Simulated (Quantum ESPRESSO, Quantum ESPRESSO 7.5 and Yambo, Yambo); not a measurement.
# Quasiparticle gap of AlP (honeycomb monolayer) in Yambo

How does a plane-wave GW calculation on AlP (honeycomb monolayer) run from the first input to the gap?

Method: PBE and many-body steps on it, plane waves, in Quantum ESPRESSO 7.5 and Yambo 5.3.0.

**1. Starting point**

The cell holds 2 atoms: 1 Al and 1 P. Its edges and angles: a = 3.940 Å, b = 3.940 Å, c = 14.000 Å, α = 90.0°, β = 90.0°, γ = 120.0°. Vacuum lies along c.

The structure was relaxed with PBE. The runs that relaxed it are not among those shown.

**2. Ground state**

This step: Quantum ESPRESSO 7.5; DFT, PBE, plane waves, norm-conserving pseudopotentials.

The ground-state density comes first.

Input file pw.in:

```
&control
  calculation = 'scf'
  prefix = 'x'
  outdir = 'o'
  pseudo_dir = 'pseudo'
/
&system
  ibrav = 0
  nat = 2
  ntyp = 2
  ecutwfc = 36.0
  nbnd = 9
  force_symmorphic = .true.
/
&electrons
  conv_thr = 1e-10
  electron_maxstep = 80
  mixing_beta = 0.5
/
ATOMIC_SPECIES
  Al 26.982 Al.upf
  P 30.974 P.upf
CELL_PARAMETERS angstrom
  3.9397238168 -0.0000000002 0.0000000000
  -1.9698619082 3.4119009093 0.0000000000
  0.0000000000 0.0000000000 14.0000000000
ATOMIC_POSITIONS crystal
  Al 0.3333333333 0.6666666667 0.4983291152
  P 0.6666666667 0.3333333333 0.5016708848
K_POINTS automatic
  9 9 1 0 0 0
```

Launch:

```sh
OMP_NUM_THREADS=1 mpirun -n 4 pw.x -nk 4 -in pw.in > pw.out
```

The program printed:

```text
Program PWSCF v.7.5 starts

     This program is part of the open-source Quantum ESPRESSO suite
     for quantum simulation of materials; please cite
         "P. Giannozzi et al., J. Phys.:Condens. Matter 21 395502 (2009);
         "P. Giannozzi et al., J. Phys.:Condens. Matter 29 465901 (2017);
         "P. Giannozzi et al., J. Chem. Phys. 152 154105 (2020);
     in publications or presentations arising from this work. More details at
     Message from routine setup:
     using ibrav=0 with symmetry is DISCOURAGED, use correct ibrav instead

     G-vector sticks info

     bravais-lattice index     =            0
     lattice parameter (alat)  =       7.4450  a.u.
     unit-cell volume          =    1269.9506 (a.u.)^3
     number of atoms/cell      =            2
     number of atomic types    =            2
     number of electrons       =         8.00
     number of Kohn-Sham states=            9
     kinetic-energy cutoff     =      36.0000  Ry
     charge density cutoff     =     144.0000  Ry
     scf convergence threshold =      1.0E-10
     mixing beta               =       0.5000
     number of iterations used =            8  plain     mixing
     Exchange-correlation= PBE
                           (   1   4   3   4   0   0   0)

     celldm(1)=   7.444999  celldm(2)=   0.000000  celldm(3)=   0.000000
     celldm(4)=   0.000000  celldm(5)=   0.000000  celldm(6)=   0.000000

     crystal axes: (cart. coord. in units of alat)
               a(1) = (   1.000000  -0.000000   0.000000 )
               a(2) = (  -0.500000   0.866025   0.000000 )
               a(3) = (   0.000000   0.000000   3.553549 )

     reciprocal axes: (cart. coord. in units 2 pi/alat)
               b(1) = (  1.000000  0.577350 -0.000000 )
               b(2) = (  0.000000  1.154701 -0.000000 )
               b(3) = ( -0.000000 -0.000000  0.281409 )
     Pseudo is Norm-conserving + core correction, Zval =  3.0
     Generated using ONCVPSP code by D. R. Hamann
     Using radial grid of 1876 points,  6 beta functions with:
     Pseudo is Norm-conserving + core correction, Zval =  5.0
     Generated using ONCVPSP code by D. R. Hamann
     Using radial grid of 1298 points,  6 beta functions with:
     Al                3.00    26.98200     Al( 1.00)
     P                 5.00    30.97400     P ( 1.00)

      6 Sym. Ops. (no inversion) found

   Cartesian axes

     site n.     atom                  positions (alat units)
         1        Al     tau(   1) = (  -0.0000000   0.5773503   1.7708367  )
         2        P      tau(   2) = (   0.5000000   0.2886751   1.7827119  )

     number of k points=    12
                       cart. coord. in units 2pi/alat
        k(    1) = (   0.0000000   0.0000000   0.0000000), wk =   0.0246914
        k(    2) = (   0.0000000   0.1283001   0.0000000), wk =   0.1481481
        k(    3) = (   0.0000000   0.2566001   0.0000000), wk =   0.1481481
        k(    4) = (   0.0000000   0.3849002   0.0000000), wk =   0.1481481
        k(    5) = (   0.0000000   0.5132002   0.0000000), wk =   0.1481481
        k(    6) = (   0.1111111   0.1924501   0.0000000), wk =   0.1481481
        k(    7) = (   0.1111111   0.3207501   0.0000000), wk =   0.2962963
        k(    8) = (   0.1111111   0.4490502   0.0000000), wk =   0.2962963
        k(    9) = (   0.1111111   0.5773503   0.0000000), wk =   0.1481481
        k(   10) = (   0.2222222   0.3849002   0.0000000), wk =   0.1481481
        k(   11) = (   0.2222222   0.5132002   0.0000000), wk =   0.2962963
        k(   12) = (   0.3333333   0.5773503   0.0000000), wk =   0.0493827

     Dense  grid:    37019 G-vectors     FFT dimensions: (  30,  30, 108)

     Initial potential from superposition of free atoms

     starting charge       7.9974, renormalised to       8.0000
     Starting wfcs are    8 randomized atomic wfcs +    1 random wfcs

     per-process dynamical memory:    26.6 Mb

     Self-consistent Calculation

     iteration #  1     ecut=    36.00 Ry     beta= 0.50

     total energy              =     -18.46913015 Ry
     estimated scf accuracy    <       0.16335701 Ry

     iteration #  2     ecut=    36.00 Ry     beta= 0.50

     total energy              =     -18.49900845 Ry
     estimated scf accuracy    <       0.01025377 Ry

     iteration #  3     ecut=    36.00 Ry     beta= 0.50

     total energy              =     -18.49973882 Ry
     estimated scf accuracy    <       0.00219736 Ry

     iteration #  4     ecut=    36.00 Ry     beta= 0.50

     total energy              =     -18.49985816 Ry
     estimated scf accuracy    <       0.00018152 Ry

     iteration #  5     ecut=    36.00 Ry     beta= 0.50

     total energy              =     -18.49988088 Ry
     estimated scf accuracy    <       0.00001829 Ry

     iteration #  6     ecut=    36.00 Ry     beta= 0.50

     total energy              =     -18.49988605 Ry
     estimated scf accuracy    <       0.00000664 Ry

     iteration #  7     ecut=    36.00 Ry     beta= 0.50

     total energy              =     -18.49988660 Ry
     estimated scf accuracy    <       0.00000037 Ry

     iteration #  8     ecut=    36.00 Ry     beta= 0.50

     total energy              =     -18.49988676 Ry
     estimated scf accuracy    <       0.00000006 Ry

     iteration #  9     ecut=    36.00 Ry     beta= 0.50

     total energy              =     -18.49988677 Ry
     estimated scf accuracy    <          6.6E-09 Ry

     iteration # 10     ecut=    36.00 Ry     beta= 0.50

     total energy              =     -18.49988677 Ry
     estimated scf accuracy    <          3.6E-10 Ry

     iteration # 11     ecut=    36.00 Ry     beta= 0.50

     End of self-consistent calculation

          k = 0.0000 0.0000 0.0000 (  4557 PWs)   bands (ev):

   -13.6614  -4.9652  -4.0204  -4.0204  -0.7755   1.3102   1.4746   1.4746
     2.1307

          k = 0.0000 0.1283 0.0000 (  4603 PWs)   bands (ev):

   -13.5522  -4.8519  -4.7813  -4.1744  -0.2186   1.2673   1.6562   1.8998
     2.1880

          k = 0.0000 0.2566 0.0000 (  4620 PWs)   bands (ev):

   -13.2426  -6.1571  -4.5069  -4.4929  -0.0644   1.4710   1.7793   2.7336
     3.0434

          k = 0.0000 0.3849 0.0000 (  4624 PWs)   bands (ev):

     [... further k-points ...]

     highest occupied, lowest unoccupied level (ev):    -3.0759   -0.7755

!    total energy              =     -18.49988677 Ry
     estimated scf accuracy    <          9.6E-12 Ry

     The total energy is the sum of the following terms:
     one-electron contribution =     -49.81891063 Ry
     hartree contribution      =      26.02410996 Ry
     xc contribution           =      -6.18144508 Ry
     ewald contribution        =      11.47635898 Ry

     convergence has been achieved in  11 iterations

     XML data file, charge density, pseudopotentials, collected wavefunctions

=------------------------------------------------------------------------------=
   JOB DONE.
=------------------------------------------------------------------------------=
```

It took 3.6 s on 4 MPI ranks of Arm Neoverse V1, shared host; peak memory 0.25 GiB; 14 s of CPU time.

Numbers from this step:

| Item | Value |
| --- | --- |
| total energy | -251.7038 eV |
| gap | 2.300 eV |
| k of the valence top | 0.3333, 0.3333, 0 |
| k of the conduction bottom | 0, 0, 0 |
| least direct gap | 2.639 eV |

The gap is indirect, with the least direct gap 0.34 eV higher.

**3. Bands along the symmetry lines**

The cheap functional maps the bands first; the places of the edges decide which points the dearer methods must see.

Input file pw.in:

```
&control
  calculation = 'bands'
  prefix = 'x'
  outdir = 'o'
  pseudo_dir = 'pseudo'
/
&system
  ibrav = 0
  nat = 2
  ntyp = 2
  ecutwfc = 36.0
  nbnd = 10
  force_symmorphic = .true.
/
&electrons
  conv_thr = 1e-9
  electron_maxstep = 80
  diago_full_acc = .true.
  diago_thr_init = 5e-6
/
ATOMIC_SPECIES
  Al 26.982 Al.upf
  P 30.974 P.upf
CELL_PARAMETERS angstrom
  3.9397238168 -0.0000000002 0.0000000000
  -1.9698619082 3.4119009093 0.0000000000
  0.0000000000 0.0000000000 14.0000000000
ATOMIC_POSITIONS crystal
  Al 0.3333333333 0.6666666667 0.4983291152
  P 0.6666666667 0.3333333333 0.5016708848
K_POINTS crystal
  25
  0.00000000 0.00000000 0.00000000 1
  0.06250000 0.00000000 0.00000000 1
  0.12500000 0.00000000 0.00000000 1
  0.18750000 0.00000000 0.00000000 1
  0.25000000 0.00000000 0.00000000 1
  0.31250000 0.00000000 0.00000000 1
  0.37500000 0.00000000 0.00000000 1
  0.43750000 0.00000000 0.00000000 1
  0.50000000 0.00000000 0.00000000 1
  0.47916667 0.04166667 0.00000000 1
  0.45833333 0.08333333 0.00000000 1
  0.43750000 0.12500000 0.00000000 1
  0.41666666 0.16666666 0.00000000 1
  0.39583333 0.20833333 0.00000000 1
  0.37500000 0.25000000 0.00000000 1
  0.35416666 0.29166666 0.00000000 1
  0.33333333 0.33333333 0.00000000 1
  0.29166666 0.29166666 0.00000000 1
  0.25000000 0.25000000 0.00000000 1
  0.20833333 0.20833333 0.00000000 1
  0.16666666 0.16666666 0.00000000 1
  0.12500000 0.12500000 0.00000000 1
  0.08333333 0.08333333 0.00000000 1
  0.04166667 0.04166667 0.00000000 1
  0.00000000 0.00000000 0.00000000 1
```

The program printed:

```text
[banner, memory and clock lines left out]
Program PWSCF v.7.5 starts

     Atomic positions and unit cell read from directory:
     o/x.save/

     Message from routine setup:
     using ibrav=0 with symmetry is DISCOURAGED, use correct ibrav instead

     G-vector sticks info

     bravais-lattice index     =            0
     lattice parameter (alat)  =       7.4450  a.u.
     unit-cell volume          =    1269.9506 (a.u.)^3
     number of atoms/cell      =            2
     number of atomic types    =            2
     number of electrons       =         8.00
     number of Kohn-Sham states=           10
     kinetic-energy cutoff     =      36.0000  Ry
     charge density cutoff     =     144.0000  Ry
     Exchange-correlation= PBE
                           (   1   4   3   4   0   0   0)

     celldm(1)=   7.444999  celldm(2)=   0.000000  celldm(3)=   0.000000
     celldm(4)=   0.000000  celldm(5)=   0.000000  celldm(6)=   0.000000

     crystal axes: (cart. coord. in units of alat)
               a(1) = (   1.000000  -0.000000   0.000000 )
               a(2) = (  -0.500000   0.866025   0.000000 )
               a(3) = (   0.000000   0.000000   3.553549 )

     reciprocal axes: (cart. coord. in units 2 pi/alat)
               b(1) = (  1.000000  0.577350 -0.000000 )
               b(2) = (  0.000000  1.154701 -0.000000 )
               b(3) = ( -0.000000 -0.000000  0.281409 )
     Pseudo is Norm-conserving + core correction, Zval =  3.0
     Generated using ONCVPSP code by D. R. Hamann
     Using radial grid of 1876 points,  6 beta functions with:
     Pseudo is Norm-conserving + core correction, Zval =  5.0
     Generated using ONCVPSP code by D. R. Hamann
     Using radial grid of 1298 points,  6 beta functions with:
     Al                3.00    26.98200     Al( 1.00)
     P                 5.00    30.97400     P ( 1.00)

      6 Sym. Ops. (no inversion) found

   Cartesian axes

     site n.     atom                  positions (alat units)
         1        Al     tau(   1) = (  -0.0000000   0.5773503   1.7708367  )
         2        P      tau(   2) = (   0.5000000   0.2886751   1.7827119  )

     number of k points=    25
                       cart. coord. in units 2pi/alat
        k(    1) = (   0.0000000   0.0000000   0.0000000), wk =   0.0800000
        k(    2) = (   0.0625000   0.0360844   0.0000000), wk =   0.0800000
        k(    3) = (   0.1250000   0.0721688   0.0000000), wk =   0.0800000
[...]
[... 13 further rows ...]
        k(   24) = (   0.0416667   0.0721688   0.0000000), wk =   0.0800000
        k(   25) = (   0.0000000   0.0000000   0.0000000), wk =   0.0800000

     Dense  grid:    37019 G-vectors     FFT dimensions: (  30,  30, 108)

     The potential is recalculated from file :
     o/x.save/charge-density

     Starting wfcs are    8 randomized atomic wfcs +    2 random wfcs

     Band Structure Calculation

     End of band structure calculation

          k = 0.0000 0.0000 0.0000 (  4557 PWs)   bands (ev):

   -13.6614  -4.9651  -4.0204  -4.0204  -0.7755   1.3102   1.4746   1.4747
     2.1307   2.8099

          k = 0.0625 0.0361 0.0000 (  4599 PWs)   bands (ev):

   -13.6266  -4.9269  -4.3010  -4.0723  -0.5467   1.3411   1.4629   1.6122
     2.1552   2.8625

          k = 0.1250 0.0722 0.0000 (  4613 PWs)   bands (ev):

   -13.5237  -4.9544  -4.8081  -4.2108  -0.1377   1.2506   1.7461   2.0082
     2.1907   3.0219

[...]
k = 0.0417 0.0722 0.0000 (  4589 PWs)   bands (ev):

   -13.6150  -4.9143  -4.3825  -4.0919  -0.4807   1.3624   1.4268   1.6822
     2.1623   2.8802

          k = 0.0000 0.0000 0.0000 (  4557 PWs)   bands (ev):

   -13.6614  -4.9651  -4.0204  -4.0204  -0.7755   1.3102   1.4746   1.4746
     2.1307   2.8100

     XML data file, pseudopotentials, collected wavefunctions
```

It took 3.5 s on 4 MPI ranks; peak memory 0.22 GiB.

This step gave:

| Item | Value |
| --- | --- |
| gap | 2.300 eV |
| k of the valence top | 0.3333, 0.3333, 0 |
| k of the conduction bottom | 0, 0, 0 |
| least direct gap | 2.627 eV |

The gap is 2.300 eV, as in the run before at this level.

The electronic bands at the labelled points (eV, zero at the top of the highest filled band; v1 is the highest filled band, c1 the lowest empty one):

```
  point      v4     v3     v2     v1    c1    c2    c3    c4
      Γ  -10.59  -1.89  -0.94  -0.94  2.30  4.39  4.55  4.55
halfway  -10.06  -3.42  -1.52  -1.30  2.92  4.50  4.79  6.15
      M   -9.30  -5.26  -1.94  -0.31  2.32  2.61  6.81  7.26
halfway   -9.20  -5.15  -2.79  -0.18  2.65  3.77  6.22  6.85
      K   -9.08  -5.05  -3.48   0.00  2.64  5.41  5.86  6.34
halfway   -9.91  -3.72  -2.02  -1.11  3.98  4.25  4.52  5.44
      Γ  -10.59  -1.89  -0.94  -0.94  2.30  4.39  4.55  4.55
```

The electronic bands as a text plot (rows in eV, shown from -8.0 to 5.2 only):

```
    4.9 |++++++++++++++               +       ++++++   ++++++++++
    4.4 |++++++++++++               ++           ++++++++++++++++
    3.8 |            ++            +             +++++++++
    3.3 |      +++     +++       ++           +++         +++
    2.7 | +++++   ++++++++++++++++++++++++++++               +++
    2.2 |+                ++++++                                +
    1.6 |
    1.1 |
    0.5 |
    0.0 |                       **************
   -0.6 |              *********              ******
   -1.1 |**************                             ***   *******
   -1.7 |*********************                         **********
   -2.2 |                     ***                   ***   ***
   -2.8 |      ***               ***          ******   ***
   -3.3 |         ***               **********
   -3.9 |            **                             ***
   -4.4 |                                        ***
   -5.0 |              *****    *****************
   -5.5 |                   ****
   -6.1 |
   -6.6 |
   -7.2 |
   -7.7 |
         Γ                   M           K                      Γ
```

**4. Empty states on the mesh, 6×6×1 mesh, 496 bands**

The sums over transitions need many empty states on a uniform mesh; this step solves for them.

Input file pw.in:

```
&control
  calculation = 'nscf'
  prefix = 'x'
  outdir = 'o'
  pseudo_dir = 'pseudo'
/
&system
  ibrav = 0
  nat = 2
  ntyp = 2
  ecutwfc = 36.0
  nbnd = 496
  force_symmorphic = .true.
/
&electrons
  conv_thr = 1e-9
  electron_maxstep = 80
  diago_full_acc = .true.
  diago_thr_init = 5e-6
/
ATOMIC_SPECIES
  Al 26.982 Al.upf
  P 30.974 P.upf
CELL_PARAMETERS angstrom
  3.9397238168 -0.0000000002 0.0000000000
  -1.9698619082 3.4119009093 0.0000000000
  0.0000000000 0.0000000000 14.0000000000
ATOMIC_POSITIONS crystal
  Al 0.3333333333 0.6666666667 0.4983291152
  P 0.6666666667 0.3333333333 0.5016708848
K_POINTS automatic
  6 6 1 0 0 0
```

The program printed:

```text
[banner, memory and clock lines left out]
Program PWSCF v.7.5 starts

     Atomic positions and unit cell read from directory:
     o/x.save/

     Message from routine setup:
     using ibrav=0 with symmetry is DISCOURAGED, use correct ibrav instead

     G-vector sticks info

     bravais-lattice index     =            0
     lattice parameter (alat)  =       7.4450  a.u.
     unit-cell volume          =    1269.9506 (a.u.)^3
     number of atoms/cell      =            2
     number of atomic types    =            2
     number of electrons       =         8.00
     number of Kohn-Sham states=          496
     kinetic-energy cutoff     =      36.0000  Ry
     charge density cutoff     =     144.0000  Ry
     Exchange-correlation= PBE
                           (   1   4   3   4   0   0   0)

     celldm(1)=   7.444999  celldm(2)=   0.000000  celldm(3)=   0.000000
     celldm(4)=   0.000000  celldm(5)=   0.000000  celldm(6)=   0.000000

     crystal axes: (cart. coord. in units of alat)
               a(1) = (   1.000000  -0.000000   0.000000 )
               a(2) = (  -0.500000   0.866025   0.000000 )
               a(3) = (   0.000000   0.000000   3.553549 )

     reciprocal axes: (cart. coord. in units 2 pi/alat)
               b(1) = (  1.000000  0.577350 -0.000000 )
               b(2) = (  0.000000  1.154701 -0.000000 )
               b(3) = ( -0.000000 -0.000000  0.281409 )
     Pseudo is Norm-conserving + core correction, Zval =  3.0
     Generated using ONCVPSP code by D. R. Hamann
     Using radial grid of 1876 points,  6 beta functions with:
     Pseudo is Norm-conserving + core correction, Zval =  5.0
     Generated using ONCVPSP code by D. R. Hamann
     Using radial grid of 1298 points,  6 beta functions with:
     Al                3.00    26.98200     Al( 1.00)
     P                 5.00    30.97400     P ( 1.00)

      6 Sym. Ops. (no inversion) found

   Cartesian axes

     site n.     atom                  positions (alat units)
         1        Al     tau(   1) = (  -0.0000000   0.5773503   1.7708367  )
         2        P      tau(   2) = (   0.5000000   0.2886751   1.7827119  )

     number of k points=     7
                       cart. coord. in units 2pi/alat
        k(    1) = (   0.0000000   0.0000000   0.0000000), wk =   0.0555556
        k(    2) = (   0.0000000   0.1924501   0.0000000), wk =   0.3333333
        k(    3) = (   0.0000000   0.3849002   0.0000000), wk =   0.3333333
        k(    4) = (  -0.0000000  -0.5773503   0.0000000), wk =   0.1666667
        k(    5) = (   0.1666667   0.2886751   0.0000000), wk =   0.3333333
        k(    6) = (   0.1666667   0.4811252   0.0000000), wk =   0.6666667
        k(    7) = (   0.3333333   0.5773503   0.0000000), wk =   0.1111111

     Dense  grid:    37019 G-vectors     FFT dimensions: (  30,  30, 108)

     The potential is recalculated from file :
     o/x.save/charge-density

     Starting wfcs are    8 randomized atomic wfcs +  488 random wfcs

     Band Structure Calculation

     End of band structure calculation

          k = 0.0000 0.0000 0.0000 (  4557 PWs)   bands (ev):

   -13.6614  -4.9651  -4.0204  -4.0204  -0.7755   1.3102   1.4746   1.4746
     2.1307   2.8098   4.0961   5.6504   5.9673   6.8871   6.8974   6.8974
    10.1757  10.1757  10.2968  10.4944  12.2981  13.4891  13.4891  13.7916
[...]
[... 50 further rows ...]
[...]
k = 0.0000 0.1925 0.0000 (  4612 PWs)   bands (ev):

[...]
[... 50 further rows ...]
[...]
k = 0.0000 0.3849 0.0000 (  4624 PWs)   bands (ev):

[...]
[... 50 further rows ...]
   105.9840 106.0600 106.0900 106.4154 106.4584 106.5123 106.6184 106.7390
   106.9462 107.0822 107.2240 107.3984 107.4956 107.7382 107.7510 107.7743

          k =-0.0000-0.5774 0.0000 (  4636 PWs)   bands (ev):

     [... further k-points ...]

     highest occupied, lowest unoccupied level (ev):    -3.0759   -0.7755

     XML data file, pseudopotentials, collected wavefunctions
```

It took 88 s on 4 MPI ranks; peak memory 1.1 GiB; 5.8 min of CPU time.

Numbers from this step:

```
gap                                                           : 2.300 eV
k of the valence top                                          : 0.3333, 0.3333, 0
k of the conduction bottom                                    : 0, 0, 0
least direct gap                                              : 2.627 eV
k points computed                                             : 7
lowest point of the top converged band, above the valence top : 109.7284 eV
```

On this mesh the gap is 2.300 eV.

(Part 1 of 2 ends here.)

[Paths, hosts, dates, memory and timing lines, banners, echoed tables and standing remarks are left out of the program output.]

[Logs are printed without paths, hosts, clocks, repeated set-up lines and the standing remarks that a program may print on its own settings, such as how far it seeks lower states.]

[Runs of the session that timed out or met a known fault of the program may be left out.]

[Hosts, paths, dates, database ids (printed as entryN), source tags and the programs' standing remarks are cut or masked in the printed files.]
